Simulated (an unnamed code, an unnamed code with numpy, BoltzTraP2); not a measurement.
## Rb3SeF (invented, antiperovskite type): Seebeck coefficient, 300 K against p-type doping, fitted and tested on a withheld row

System: Rb3SeF (invented, antiperovskite type), 1 F, 1 Se and 3 Rb in the cell, space group Pm-3m. Cell as run: a = 6.404, b = 6.404, c = 6.404 Å, angles 90.0, 90.0, 90.0°, 5 atoms. From the study “Rb3SeF (invented, antiperovskite type): band edges, effective masses and transport”.

Method: DFT PBEsol, scalar-relativistic, plane waves, PAW (unnamed code). Settings shared by all rows: cutoff 420 eV. The valence top is 3-fold degenerate, so holes have several branches whose masses depend on direction. Spin–orbit coupling, left out here, would split a branch off, which lowers the hole density of states and the p-type Seebeck coefficient. Semilocal functionals usually give gaps that are too small, and light masses that are too light along with them. Spin–orbit coupling is left out, which can shift and split bands of the heavier elements. The structure was built on a prototype and is not known to exist; its stability against other structures was not tested.

Boltzmann transport in rigid bands with a constant relaxation time, without phonon drag. Mean of the diagonal.

Computed values, one withheld:

```tsv
p-type doping (cm⁻³)	Seebeck coefficient, 300 K (μV/K)
1.000e17	900.2
1.000e18	701.8
3.000e18	607.2
1.000e19	503.7
3.000e19	409.8
1.000e20	?
3.000e20	221.4
1.000e21	137.0
```

Q: Choose a law, fit it, and give the withheld Seebeck coefficient, 300 K (p-type doping = 1.000e20 cm⁻³).

**Law.** For a non-degenerate semiconductor the Seebeck coefficient moves by (k/e) ln 10 = 198 μV/K for each decade of carriers, a straight line in log10 n. Only rows with |S| over 200 μV/K (a picked bound, near the onset of degeneracy) and past any maximum of |S| are used. In symbols, S = c0 + c1 log10 n, with Seebeck coefficient, 300 K in μV/K.

**Fit.** Least squares on 6 rows: the means are 18.7385 for log10 n and 557.35 for the value; the sums about the means are Sxx = 7.27229 and Sxy = -1422.8. So c1 = Sxy/Sxx = -195.647 and c0 = 557.35 − c1 × 18.7385 = 4223.48.

```tsv
p-type doping (cm⁻³)	log10 n	computed	fit	computed − fit
1.000e17	17	900.2	897.48	2.72
1.000e18	18	701.8	701.83	-0.03
3.000e18	18.477	607.2	608.51	-1.31
1.000e19	19	503.7	506.19	-2.49
3.000e19	19.477	409.8	412.86	-3.06
3.000e20	20.477	221.4	217.22	4.18
```

The slope is -196 μV/K a decade, 99 % of the non-degenerate 198.

**Prediction.** At p-type doping = 1.000e20 cm⁻³, log10 n = 20, so the law predicts 310.54 μV/K. The computed value is 308.7 μV/K, 1.84 below the prediction (0.6 % of it). The row lies between fitted rows, so this is an interpolation. The miss is smaller than the rms residual of the fit, 2.65.

Wall times in the study that this comes from, which may hold more runs than are used here (unnamed code, PBEsol, Rb3SeF, 5 atoms, k-mesh 4×4×4, cutoff 420 eV), all on 4 threads of Arm Neoverse V2, shared host:

| run | dense mesh | runs | wall time |
| --- | --- | --- | --- |
| SCF | – | 2 | 0.91 to 1.7 s each |
| cell relaxation | – | 3 | 3.1 to 14 s each |
| SCF, dense-mesh levels and bands, from a saved state | 8×8×8 | 1 | 7.2 s |
| SCF and states at listed k-points, from a saved state | – | 1 | 13 s |

[Launcher and loader lines and one remark on files are left out of these logs.]

[Logs are printed without paths, hosts, clocks, repeated set-up lines and the standing remarks that a program may print on its own settings, such as how far it seeks lower states.]

[Hosts, paths, dates, database ids (printed as entryN), source tags and the programs' standing remarks are cut or masked in the printed files.]
